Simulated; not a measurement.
Entries from a set of simulations; values are calculated unless marked as measured.

**A hypothetical structure for LaSc3C**

Symmetry: Pm-3m, No. 221, cubic system. Conventional cell: a = 4.744 Å, b = 4.744 Å, c = 4.744 Å, α = 90.00°, β = 90.00°, γ = 90.00°. Nearest to La lie 12 Sc at 3.35 Å. Nearest to Sc lie 2 C at 2.37 Å and 4 La at 3.35 Å and 8 Sc at 3.35 Å. Nearest to C lie 6 Sc at 2.37 Å. Farther neighbours are not listed.

```xyz
5
Lattice="4.7437 0.0000 0.0000 0.0000 4.7437 0.0000 0.0000 0.0000 4.7437" Properties=species:S:1:pos:R:3 pbc="T T T"
La    0.0000    0.0000    0.0000
Sc    2.3719    2.3719    0.0000
Sc    2.3719    0.0000    2.3719
Sc    0.0000    2.3719    2.3719
C     2.3719    2.3719    2.3719
```

| Item | Value |
| --- | --- |
| method | DFT, PBE, plane-wave PAW, files of the set soft_1, scalar-relativistic, no spin, cell and ions relaxed at zero pressure; PAW set soft_1 (and 1 further level or step) |
| program | unnamed code |
| settings of one run | cutoff 420 eV, 6×6×6 k-mesh, Fermi-Dirac occupations, smearing width 0.05 eV, PAW set soft 1 |
| cost | 2 runs, 7.3 s in all on 4 threads of Arm Neoverse V2, shared host (the runs of this entry) |
| notes | Bands cross the Fermi level, so it is a metal or semimetal at this level. Spin-orbit coupling is left out, which can matter for elements this heavy. |
| space group, relaxed | Pm-3m |
| conventional cell | a = 4.744, b = 4.744, c = 4.744 Å; α = 90.0°, β = 90.0°, γ = 90.0° |
| volume per atom | 21.35 Å³ (guess 21.06) |

LaSc3C relaxes to Pm-3m with a = 4.744, b = 4.744 and c = 4.744 Å. The guessed volume was near the relaxed one.

[Logs are printed without paths, hosts, clocks, repeated set-up lines and the standing remarks that a program may print on its own settings, such as how far it seeks lower states.]

[Hosts, paths, dates, database ids (printed as entryN), source tags and the programs' standing remarks are cut or masked in the printed files.]
